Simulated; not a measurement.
**λ, α²F and ρ(T) of BaAlAu in the AlB2 type**

The plan: relax BaAlAu in the AlB2 type, check its phonons, and, if the lattice is stable, compute its Eliashberg function and ρ(T).

Program: an electronic-structure code. Level of theory: DFT PBE, scalar-relativistic, plane waves, PAW; PAW set soft_1. Results are calculated unless marked as measured.

The structure was built from a prototype and need not be the compound's stable phase.

### Step 1. Starting point

It takes space group P-6m2 (No. 187, hexagonal). Conventional cell: a = 4.740 Å, b = 4.740 Å, c = 4.977 Å, α = 90.00°, β = 90.00°, γ = 120.00°. Nearest to Ba lie 6 Au at 3.70 Å and 6 Al at 3.70 Å. Nearest to Al lie 3 Au at 2.74 Å and 6 Ba at 3.70 Å. Au has 3 Al at 2.74 Å and 6 Ba at 3.70 Å nearest. Farther neighbours are not listed.

### Step 2. Relaxation

The structure is brought to rest under this functional.

input.yaml

```yaml
crystal:
  lattice:
    - [4.74, 0.0, 0.0]
    - [-2.37, 4.10496, 0.0]
    - [0.0, 0.0, 4.977]
  atoms:
    - { symbol: Ba, position: [0.0, 0.0, 0.0] }
    - { symbol: Al, position: [0.33333333, 0.66666667, 0.5] }
    - { symbol: Au, position: [0.66666667, 0.33333333, 0.5] }
kpoints:
  mp_grid: { grid: [9, 9, 6] }
hamiltonian:
  xc: pbe
  pseudopotentials: { kind: paw, paw: { folder: soft_1 } }
scf:
  occupations: { method: gaussian, width: 0.1 }
output:
  forces: true
  stress: true
  eigenvalues: true
relax:
  adjacent_minimum: "off"
  f_tol: 0.005
  max_steps: 80
  cell: { stress_tol: 0.05 }
```

On the command line:

```
> dft run input.yaml --threads 4 --pin off --max-ram 12288MiB --backend cpu --events-out ev --progress --plain --runs-dir out
```

Numbers of over 12 decimals in the logs are rounded to 6 here.

The program printed:

```text
Engine: dft, x86_64-unknown-linux-gnu
Pseudopotentials: kind: paw
Pseudopotential: Ba, paw, valence charge 10, recommended cutoff 420 eV (normal), soft_1/Ba.paw
Pseudopotential: Al, paw, valence charge 3, recommended cutoff 420 eV (normal), soft_1/Al.paw
Pseudopotential: Au, paw, valence charge 19, recommended cutoff 420 eV (normal), soft_1/Au.paw
Functional definition: PBE
  parameter kappa = 0.804
  parameter beta = 0.066725
  exchange = pbe_x(kappa = kappa, mu = beta*pi^2/3)
  correlation = pbe_c(beta = beta)
Crystal: 3 atoms, lattice volume = 96.840 Å³
Basis set: ecut = 420 eV, 1895 PW (Γ), exchange–correlation on 64×64×72 points (8 copies of the dense FFT grid, shifted against one another)
Bands: 20, of which v1, the nominal top of the filled ones, is band 16 counted from 1 (15 counted from 0)
Symmetry: 12 space group operations
Space group: P-6m2 (ITA 187), of the structure as read, at distance tolerance 4.6e-5 Å
k-points: 48 of 486 (time reversal used)
Non-local potential: Ba, projectors of the file, l = 0: 3, l = 1: 2, l = 2: 2, l = 3: 2
Non-local potential: Al, projectors of the file, l = 0: 2, l = 1: 2, l = 2: 1
Non-local potential: Au, projectors of the file, l = 0: 3, l = 1: 2, l = 2: 2, l = 3: 1
PAW form: soft (Blöchl's): semilocal exchange-correlation on the pseudo side does not see the compensation charge
PAW one-centre angular grid: Ba, 194 points (default); XC on 64 Gauss nodes
PAW one-centre angular grid: Al, 110 points (default); XC on 64 Gauss nodes
PAW one-centre angular grid: Au, 590 points (default); XC on 64 Gauss nodes
Initial density: superposition of atomic densities (chi_scale 0.1, normalization cell, long waves kept (reshape's long-wave potential 0.00 eV rms))
Initial wavefunctions: pseudopotential atomic-orbital guess
Functional: x = pbe(κ = 0.804, μ = 0.219515), c = pbe(β = 0.066725)
SCF iter   1: F=—  HF=-19652.187856 eV  |F-HF|=—  |Δ(HF+E_count)|=         —  Δρ=2.39e-1  dr2=1.26e2  ethr=3.10e-3  ⟨swp⟩=9.4  Hψ=6435  notcnv=0
preconditioner: auto → Kerker (q_TF=auto, 2.269 Å⁻¹)  [metal: Δε(μ)=0.002 eV  Ē_g=7.132 eV  σ=0.100 eV  W_gap=0.01  n_scr=20 (ndim 8)  ℏωp=17.7 eV  f_vac=0.000  D(μ)=9.36/eV (n_scr^D=120)]
SCF iter   2: F=—  HF=-19643.327546 eV  |F-HF|=—  |Δ(HF+E_count)|=    8.86e0  Δρ=1.01e-1  dr2=2.26e1  ethr=3.10e-3  ⟨swp⟩=3.9  Hψ=2684  notcnv=0  defer=3
SCF iter   3: F=—  HF=-19640.771449 eV  |F-HF|=—  |Δ(HF+E_count)|=    2.56e0  Δρ=3.74e-2  dr2=3.86e0  ethr=3.10e-3  ⟨swp⟩=4.0  Hψ=2376  notcnv=0  defer=5
SCF iter   4: F=—  HF=-19640.092530 eV  |F-HF|=—  |Δ(HF+E_count)|=   6.79e-1  Δρ=1.35e-2  dr2=5.77e-1  ethr=3.10e-3  ⟨swp⟩=3.4  Hψ=2098  notcnv=0  defer=6
SCF iter   5: F=—  HF=-19639.976071 eV  |F-HF|=—  |Δ(HF+E_count)|=   1.16e-1  Δρ=6.02e-3  dr2=1.14e-1  ethr=1.80e-3  ⟨swp⟩=2.7  Hψ=1338  notcnv=0  defer=7
SCF iter   6: F=—  HF=-19639.950976 eV  |F-HF|=—  |Δ(HF+E_count)|=   2.51e-2  Δρ=1.38e-3  dr2=5.73e-3  ethr=3.58e-4  ⟨swp⟩=2.5  Hψ=1668  notcnv=0  defer=7
SCF iter   7: F=—  HF=-19639.950222 eV  |F-HF|=—  |Δ(HF+E_count)|=   7.54e-4  Δρ=5.84e-4  dr2=1.09e-3  ethr=1.79e-5  ⟨swp⟩=2.1  Hψ=1305  notcnv=0  defer=6
SCF iter   8: F=—  HF=-19639.950014 eV  |F-HF|=—  |Δ(HF+E_count)|=   2.08e-4  Δρ=2.74e-4  dr2=2.04e-4  ethr=3.40e-6  ⟨swp⟩=2.0  Hψ=1104  notcnv=0  defer=6
SCF iter   9: F=—  HF=-19639.949975 eV  |F-HF|=—  |Δ(HF+E_count)|=   3.94e-5  Δρ=9.43e-5  dr2=2.38e-5  ethr=6.38e-7  ⟨swp⟩=2.1  Hψ=1199  notcnv=0  defer=6
SCF iter  10: F=—  HF=-19639.949974 eV  |F-HF|=—  |Δ(HF+E_count)|=   7.05e-7  Δρ=1.38e-5  dr2=4.80e-7  ethr=7.43e-8  ⟨swp⟩=2.0  Hψ=1331  notcnv=0  defer=6
SCF iter  11: F=-19639.949974 eV  HF=-19639.949974 eV  |F-HF|=8.00e-10  |Δ(HF+E_count)|=   9.30e-8  Δρ=2.25e-6  dr2=7.24e-9  ethr=3.13e-10  ⟨swp⟩=10.0  Hψ=5889  notcnv=0
SCF 1 converged in 11 iterations: F = -19639.949974 eV  dr2 = 7.24e-9
  greatest PAW one-centre occupation: 1.000 electrons in one spin orbital (limit 2), on the Au atom at site 2 (counted from 0), in its partial waves of l = 0
relax step   1: F+E_penalty+E_count = -19639.94997417 eV  Δ(F+E_penalty+E_count) = +0.000e0 eV  max|allowed force component| = 4.857e-17 eV/Å  Δτ_max = 0.0000 Å  P = -3.425 GPa  Ω = 96.840 Å³  (11 SCF iters, dr2 threshold 1.00e-7 eV, accepted)
Crystal: 3 atoms, lattice volume = 88.955 Å³
Basis set: ecut = 420 eV, 1739 PW (Γ), exchange–correlation on 64×64×72 points (8 copies of the dense FFT grid, shifted against one another)
Initial density: handed on by an earlier stage of this run
Initial wavefunctions: those handed on with the density
iter 1 solved again at ethr=8.34e-4 eV; its pass at ethr=3.10e-3 eV (dr2=2.67e-1 eV) is discarded
SCF iter   1: F=—  HF=-19640.119909 eV  |F-HF|=—  |Δ(HF+E_count)|=         —  Δρ=1.18e-2  dr2=2.75e-1  ethr=8.34e-4  ⟨swp⟩=1.0  Hψ=5896  notcnv=0
preconditioner: auto → Kerker (q_TF=auto, 2.301 Å⁻¹)  [metal: Δε(μ)=0.031 eV  Ē_g=8.423 eV  σ=0.100 eV  W_gap=0.17  n_scr=20 (ndim 8)  ℏωp=18.5 eV  f_vac=0.000  D(μ)=2.32/eV (n_scr^D=20)]
SCF iter   2: F=—  HF=-19640.061981 eV  |F-HF|=—  |Δ(HF+E_count)|=   5.79e-2  Δρ=3.82e-3  dr2=2.68e-2  ethr=8.34e-4  ⟨swp⟩=2.0  Hψ=1475  notcnv=0
SCF iter   3: F=—  HF=-19640.055983 eV  |F-HF|=—  |Δ(HF+E_count)|=   6.00e-3  Δρ=1.92e-3  dr2=6.57e-3  ethr=8.38e-5  ⟨swp⟩=1.0  Hψ=1343  notcnv=0
SCF iter   4: F=—  HF=-19640.054038 eV  |F-HF|=—  |Δ(HF+E_count)|=   1.95e-3  Δρ=3.98e-4  dr2=2.63e-4  ethr=2.05e-5  ⟨swp⟩=2.5  Hψ=1557  notcnv=0  defer=2
SCF iter   5: F=—  HF=-19640.053989 eV  |F-HF|=—  |Δ(HF+E_count)|=   4.91e-5  Δρ=1.06e-4  dr2=1.27e-5  ethr=8.22e-7  ⟨swp⟩=2.0  Hψ=1465  notcnv=0  defer=2
SCF iter   6: F=—  HF=-19640.053989 eV  |F-HF|=—  |Δ(HF+E_count)|=   7.71e-8  Δρ=2.09e-5  dr2=7.16e-7  ethr=3.98e-8  ⟨swp⟩=2.0  Hψ=1466  notcnv=0  defer=1
SCF iter   7: F=-19640.053989 eV  HF=-19640.053989 eV  |F-HF|=2.08e-8  |Δ(HF+E_count)|=   3.66e-8  Δρ=5.45e-6  dr2=6.94e-8  ethr=9.37e-10  ⟨swp⟩=6.6  Hψ=4584  notcnv=0
SCF 2 converged in 7 iterations: F = -19640.053989 eV  dr2 = 6.94e-8
relax step   2: F+E_penalty+E_count = -19640.05398893 eV  Δ(F+E_penalty+E_count) = -1.040e-1 eV  max|allowed force component| = 4.934e-17 eV/Å  Δτ_max = 0.0000 Å  P = -0.313 GPa  Ω = 88.955 Å³  energy of the carried Pulay correction = +1.136e-3 eV  (7 SCF iters, dr2 threshold 3.00e-7 eV, accepted)
Crystal: 3 atoms, lattice volume = 88.220 Å³
iter 1 solved again at ethr=5.76e-6 eV; its pass at ethr=3.10e-3 eV (dr2=1.84e-3 eV) is discarded
SCF iter   1: F=—  HF=-19640.055322 eV  |F-HF|=—  |Δ(HF+E_count)|=         —  Δρ=1.12e-3  dr2=2.49e-3  ethr=5.76e-6  ⟨swp⟩=2.2  Hψ=5511  notcnv=0
preconditioner: auto → Kerker (q_TF=auto, 2.304 Å⁻¹)  [metal: Δε(μ)=0.060 eV  Ē_g=8.606 eV  σ=0.100 eV  W_gap=0.33  n_scr=20 (ndim 8)  ℏωp=18.5 eV  f_vac=0.000  D(μ)=2.14/eV (n_scr^D=20)]
SCF iter   2: F=—  HF=-19640.054797 eV  |F-HF|=—  |Δ(HF+E_count)|=   5.25e-4  Δρ=3.90e-4  dr2=2.80e-4  ethr=5.76e-6  ⟨swp⟩=2.0  Hψ=1239  notcnv=0
SCF iter   3: F=—  HF=-19640.054727 eV  |F-HF|=—  |Δ(HF+E_count)|=   7.04e-5  Δρ=1.84e-4  dr2=6.45e-5  ethr=8.75e-7  ⟨swp⟩=2.1  Hψ=1226  notcnv=0
SCF iter   4: F=—  HF=-19640.054703 eV  |F-HF|=—  |Δ(HF+E_count)|=   2.37e-5  Δρ=4.37e-5  dr2=3.16e-6  ethr=2.02e-7  ⟨swp⟩=2.4  Hψ=1425  notcnv=0
SCF iter   5: F=-19640.054702 eV  HF=-19640.054702 eV  |F-HF|=1.46e-7  |Δ(HF+E_count)|=   6.54e-7  Δρ=1.69e-5  dr2=2.50e-7  ethr=8.35e-10  ⟨swp⟩=4.3  Hψ=5150  notcnv=0
SCF 3 converged in 5 iterations: F = -19640.054702 eV  dr2 = 2.50e-7
relax step   3: F+E_penalty+E_count = -19640.05470215 eV  Δ(F+E_penalty+E_count) = -7.132e-4 eV  max|allowed force component| = 4.934e-17 eV/Å  Δτ_max = 0.0000 Å  P = +0.053 GPa  Ω = 88.220 Å³  energy of the carried Pulay correction = +1.246e-3 eV  (5 SCF iters, dr2 threshold 2.67e-7 eV, accepted)
[...]
relax step   4: F+E_penalty+E_count = -19640.05471909 eV  Δ(F+E_penalty+E_count) = -1.694e-5 eV  max|allowed force component| = 6.785e-17 eV/Å  Δτ_max = 0.0000 Å  P = -0.001 GPa  Ω = 88.309 Å³  energy of the carried Pulay correction = +1.232e-3 eV  (5 SCF iters, dr2 threshold 1.48e-8 eV, accepted)
Initial wavefunctions: pseudopotential atomic-orbital guess (no wavefunctions were taken with the density)
iter 1 solved again at ethr=6.27e-7 eV; its pass at ethr=3.10e-3 eV (dr2=2.01e-4 eV) is discarded
SCF iter   1: F=—  HF=-19640.053639 eV  |F-HF|=—  |Δ(HF+E_count)|=         —  Δρ=1.08e-4  dr2=1.67e-6  ethr=6.27e-7  ⟨swp⟩=3.0  Hψ=7554  notcnv=0
preconditioner: auto → Kerker (q_TF=auto, 2.304 Å⁻¹)  [metal: Δε(μ)=0.064 eV  Ē_g=8.621 eV  σ=0.100 eV  W_gap=0.35  n_scr=20 (ndim 8)  ℏωp=18.5 eV  f_vac=0.000  D(μ)=2.12/eV (n_scr^D=20)]
SCF iter   2: F=—  HF=-19640.053642 eV  |F-HF|=—  |Δ(HF+E_count)|=   2.82e-6  Δρ=5.53e-5  dr2=4.25e-7  ethr=5.20e-9  ⟨swp⟩=2.4  Hψ=1757  notcnv=0
SCF iter   3: F=—  HF=-19640.053643 eV  |F-HF|=—  |Δ(HF+E_count)|=   9.92e-7  Δρ=9.45e-6  dr2=1.65e-8  ethr=1.33e-9  ⟨swp⟩=2.0  Hψ=1722  notcnv=0
SCF iter   4: F=—  HF=-19640.053643 eV  |F-HF|=—  |Δ(HF+E_count)|=   3.70e-8  Δρ=1.23e-6  dr2=9.74e-10  ethr=5.16e-11  ⟨swp⟩=2.0  Hψ=1724  notcnv=0
SCF iter   5: F=—  HF=-19640.053643 eV  |F-HF|=—  |Δ(HF+E_count)|=  7.35e-10  Δρ=2.26e-7  dr2=7.85e-11  ethr=3.04e-12  ⟨swp⟩=2.0  Hψ=1349  notcnv=0
SCF iter   6: F=-19640.053643 eV  HF=-19640.053643 eV  |F-HF|=0.00e0  |Δ(HF+E_count)|=  7.28e-12  Δρ=6.30e-8  dr2=5.43e-12  ethr=1.00e-12  ⟨swp⟩=6.8  Hψ=4864  notcnv=0
SCF 5 converged in 6 iterations: F = -19640.053643 eV  dr2 = 5.43e-12
relax step   5: F+E_penalty+E_count = -19640.05364329 eV  Δ(F+E_penalty+E_count) = +1.076e-3 eV  max|allowed force component| = 6.168e-17 eV/Å  Δτ_max = 0.0000 Å  P = -0.008 GPa  Ω = 88.309 Å³  stress off target by 2.56e-2 GPa  SCF on the basis re-selected at this cell (its energy is not comparable with the rows above)  (6 SCF iters)
basis re-selected at this cell: Δ(F+E_penalty+E_count) = +1.076e-3 eV, ΔP = -0.007 GPa vs the last step (what re-selecting the basis moved, of the pressure what is left beyond the Pulay correction that the steps carried, after the strain that the cell walked since its last selection, with what the two solves' SCF thresholds leave and, on support functions, any second-order correction that the steps lacked; it is no m [...]
SCF converged after 6 iterations
Free energy (F): -19640.053643 eV
Harris-Foulkes:  -19640.053643 eV  (|F-HF|=0.00e0)
Internal energy: -19640.043029 eV  (E = F + TS)
E sigma→0 (E₀):  -19640.048336 eV
Entropy (-TS):   -0.010614 eV (-3.538 meV/atom)
Fermi energy:    9.412016 eV
--- Per-component energies (eV) ---
  E_band       = -453.500901
  E_kinetic    = 756.971166
  E_local      = -3480.650985  (includes V_loc(G=0)·N_el)
  E_nonlocal   = 198.940980
  E_hartree    = 1464.539500
  E_xc         = -450.262479
  E_vxc        = -417.455475  (∫ρ·V_xc dr)
  E_paw        = -15395.124694  (= ΣΔE_a)
  E_vpaw       = -440.387125  (= ΣTr[D̂ρ^β])
  E_aug_tail   = 0.001578  (compensation charges beyond the density's cutoff)
  E_ewald      = -2734.458094
  E_smearing   = -0.010614  (= −TS)
  E_closure    = -0.000000  (closes the sum)
  Σ components = -19640.053643   (vs F -19640.053643, Δ=0.00e0)
--- Forces (eV/Å), atoms counted from 1 ---
  atom   1  Ba    -0.00000000     0.00000000     0.00000000
  atom   2  Al     0.00000000    -0.00000000     0.00000000
  atom   3  Au    -0.00000000    -0.00000000     0.00000000
  max |Σ_I F_I| component: 7.40e-17 eV/Å
--- Stress (GPa, compression-positive) ---
        0.001183       0.000000       0.000000
        0.000000       0.001183       0.000000
        0.000000       0.000000      -0.025625
  P = ⅓ Tr σ = -0.0078 GPa (-0.078 kbar)
--- Band table (eV; the first three rows and the last of 48) ---
  k-point 0: bands = [... 12 lower, 5.0245, 5.0245, 9.9540, 10.0620, 10.3658, 10.3658, 12.0906, 13.2816]
  k-point 1: bands = [... 12 lower, 5.0207, 5.0207, 8.7617, 10.5343, 10.5343, 10.9584, 12.2359, 12.8180]
  k-point 2: bands = [... 12 lower, 5.0059, 5.1868, 7.4932, 11.0285, 11.0285, 11.8975, 12.3387, 12.3387]
  k-point 47: bands = [... 12 lower, 4.9447, 5.4222, 6.2819, 8.7950, 9.3413, 10.0309, 13.7800, 13.9834]
--- Relaxed structure (4 steps of the walk, 4 accepted, 1 SCFs on fresh bases) ---
  F+E_penalty+E_count = -19640.05364329 eV   max|allowed force component| = 6.168e-17 eV/Å   (the final SCF, on the basis selected at the relaxed cell)
  cell:  # Å, volume = 88.3094 Å³
    - [4.575314, 0, 0.0]
    - [-2.287657, 3.962338, 0.0]
    - [0.0, 0.0, 4.871182]
  atoms:
    - { symbol: Ba, position: [0, 0, 0.0] }
    - { symbol: Al, position: [0.333333, 0.666667, 0.5] }
    - { symbol: Au, position: [0.666667, 0.333333, 0.5] }
```

It took 4.6 s on 4 threads of AMD EPYC 9B45 (Zen 5), shared host; peak memory 0.58 GiB.

Relaxation path:

| step | energy less that of the first step (eV) | largest force component (eV/Å) | pressure (GPa) | volume (Å³) |
| --- | --- | --- | --- | --- |
| 1 | 0.0000 | 0.0000 | -3.42 | 96.84 |
| 2 | -0.1040 | 0.0000 | -0.31 | 88.95 |
| 3 | -0.1047 | 0.0000 | 0.05 | 88.22 |
| 4 | -0.1047 | 0.0000 | 0.00 | 88.31 |
| 5* | -0.1037 | 0.0000 | -0.01 | 88.31 |

Relaxation steps marked * repeat the geometry before them on a plane-wave basis chosen anew for their cell, so energy and pressure can jump there.

Forces are held to the 12 operations that the run works with; a distortion that breaks them can't arise in this run.

| conventional cell, symmetrised | before | after | change |
| --- | --- | --- | --- |
| a (Å) | 4.740 | 4.575 | -3.5 % |
| b (Å) | 4.740 | 4.575 | -3.5 % |
| c (Å) | 4.977 | 4.871 | -2.1 % |
| volume (Å³/atom) | 32.28 | 29.44 | -8.8 % |

The relaxed structure:

```xyz
3
Lattice="4.5753 0.0000 0.0000 -2.2877 3.9623 0.0000 0.0000 0.0000 4.8712" Properties=species:S:1:pos:R:3 pbc="T T T"
Ba    0.0000    0.0000    0.0000
Al    0.0000    2.6416    2.4356
Au    2.2877    1.3208    2.4356
```

This step gave:

```yaml
pressure: -0.007753 GPa
volume_per_atom: 29.44 Å³/atom
metallic_on_mesh: yes
gap_on_the_k_mesh: 0 eV
```

The largest force is now zero by symmetry and the largest stress component 0.026 GPa.

### Step 3. Relaxation

The relaxation is repeated from the new cell as a check.

input.yaml, the sections that differ from step 2:

```yaml
crystal:
  lattice:
    - [4.5753138824, 0.0, 0.0]
    - [-2.2876569412, 3.9623380525, 0.0]
    - [0.0, 0.0, 4.8711817098]
  atoms:
    - { symbol: Ba, position: [0.0, 0.0, 0.0] }
    - { symbol: Al, position: [0.3333333333, 0.6666666667, 0.5] }
    - { symbol: Au, position: [0.6666666667, 0.3333333333, 0.5] }
# kpoints, hamiltonian, scf, output, relax: as in step 2
```

The program printed:

```text
[the first part of the log is left out]
  E_vxc        = -417.455476  (∫ρ·V_xc dr)
  E_paw        = -15395.124675  (= ΣΔE_a)
  E_vpaw       = -440.387116  (= ΣTr[D̂ρ^β])
  E_aug_tail   = 0.001578  (compensation charges beyond the density's cutoff)
  E_ewald      = -2734.458094
  E_smearing   = -0.010614  (= −TS)
  E_closure    = -0.000000  (closes the sum)
  Σ components = -19640.053643   (vs F -19640.053643, Δ=0.00e0)
[...]
--- Stress (GPa, compression-positive) ---
        0.001185       0.000000       0.000000
       -0.000000       0.001185       0.000000
        0.000000       0.000000      -0.025621
  P = ⅓ Tr σ = -0.0078 GPa (-0.078 kbar)
--- Band table (eV; the first three rows and the last of 48) ---
[...]
--- Relaxed structure (1 steps of the walk, 1 accepted, 1 SCFs on fresh bases) ---
[...]
cell:  # Å, volume = 88.3094 Å³
    - [4.575314, 0.0, 0.0]
    - [-2.287657, 3.962338, 0.0]
    - [0.0, 0.0, 4.8711817098]
  atoms:
    - { symbol: Ba, position: [0.0, 0.0, 0.0] }
    - { symbol: Al, position: [0.333333, 0.666667, 0.500000] }
    - { symbol: Au, position: [0.666667, 0.333333, 0.500000] }
```

It took 2 s on 4 threads; peak memory 0.56 GiB; 7.4 s of CPU time.

Little changed from the start: no atom moved by 0.005 Å and no cell edge by 0.1 %.

Numbers from this step:

| Quantity | Value |
| --- | --- |
| pressure | -0.007751 GPa |

The largest force is now zero by symmetry and the largest stress component 0.026 GPa.

### Step 4. Relaxing tightly for phonons

No force is left; the cell is relaxed once more with another smearing and tight thresholds.

input.yaml, as its differences from that of step 3:

```diff
@@ -15,3 +15,3 @@
 scf:
-  occupations: { method: gaussian, width: 0.1 }
+  occupations: { method: methfessel_paxton, width: 0.2 }
 output:
@@ -22,4 +22,4 @@
   adjacent_minimum: "off"
-  f_tol: 0.005
-  max_steps: 80
-  cell: { stress_tol: 0.05 }
+  f_tol: 0.001
+  max_steps: 60
+  cell: { stress_tol: 0.01 }
```

The program printed:

```text
[the first part of the log is left out]
  E_vxc        = -417.462349  (∫ρ·V_xc dr)
  E_paw        = -15395.137530  (= ΣΔE_a)
  E_vpaw       = -440.408631  (= ΣTr[D̂ρ^β])
  E_aug_tail   = 0.001577  (compensation charges beyond the density's cutoff)
  E_ewald      = -2736.338947
  E_smearing   = 0.005198  (= −TS)
  E_closure    = -0.000000  (closes the sum)
  Σ components = -19640.047035   (vs F -19640.047035, Δ=0.00e0)
[...]
--- Stress (GPa, compression-positive) ---
       -0.009099       0.000000       0.000000
       -0.000000      -0.009099       0.000000
        0.000000       0.000000      -0.001108
  P = ⅓ Tr σ = -0.0064 GPa (-0.064 kbar)
--- Band table (eV; the first three rows and the last of 48) ---
[...]
--- Relaxed structure (3 steps of the walk, 3 accepted, 1 SCFs on fresh bases) ---
[...]
cell:  # Å, volume = 88.1862 Å³
    - [4.582162, 0.0, 0.0]
    - [-2.291081, 3.968269, 0.0]
    - [0.0, 0.0, 4.849861]
  atoms:
    - { symbol: Ba, position: [0, 0, 0.0] }
    - { symbol: Al, position: [0.333333, 0.666667, 0.500000] }
    - { symbol: Au, position: [0.666667, 0.333333, 0.500000] }
```

Wall time 3.5 s (4 threads); peak memory 0.56 GiB; 12 s of CPU time.

Step by step:

| step | energy less that of the first step (eV) | largest force component (eV/Å) | pressure (GPa) | volume (Å³) |
| --- | --- | --- | --- | --- |
| 1 | 0.0000 | 0.0000 | -0.01 | 88.31 |
| 2 | -0.0001 | 0.0000 | -0.01 | 88.25 |
| 3 | -0.0002 | 0.0000 | -0.01 | 88.19 |
| 4 | -0.0002 | 0.0000 | -0.01 | 88.19 |

The log counts 1 steps on a newly chosen plane-wave basis, not all of them marked here; energy and pressure can jump at such steps.

```csv
"conventional cell, symmetrised",before,after,change
a (Å),4.575,4.582,+0.1 %
b (Å),4.575,4.582,+0.1 %
c (Å),4.871,4.850,-0.4 %
volume (Å³/atom),29.44,29.40,-0.1 %
```

The relaxed structure:

```xyz
3
Lattice="4.5822 0.0000 0.0000 -2.2911 3.9683 0.0000 0.0000 0.0000 4.8499" Properties=species:S:1:pos:R:3 pbc="T T T"
Ba    0.0000    0.0000    0.0000
Al    0.0000    2.6455    2.4249
Au    2.2911    1.3228    2.4249
```

This step gave:

```yaml
pressure: -0.006435 GPa
volume_per_atom: 29.40 Å³/atom
```

The largest force is now zero by symmetry and the largest stress component 0.0091 GPa, small enough for phonons.

[end of part 1 of 4]

[Logs are printed without paths, hosts, clocks, repeated set-up lines and the standing remarks that a program may print on its own settings, such as how far it seeks lower states.]

[Hosts, paths, dates, database ids (printed as entryN), source tags and the programs' standing remarks are cut or masked in the printed files.]
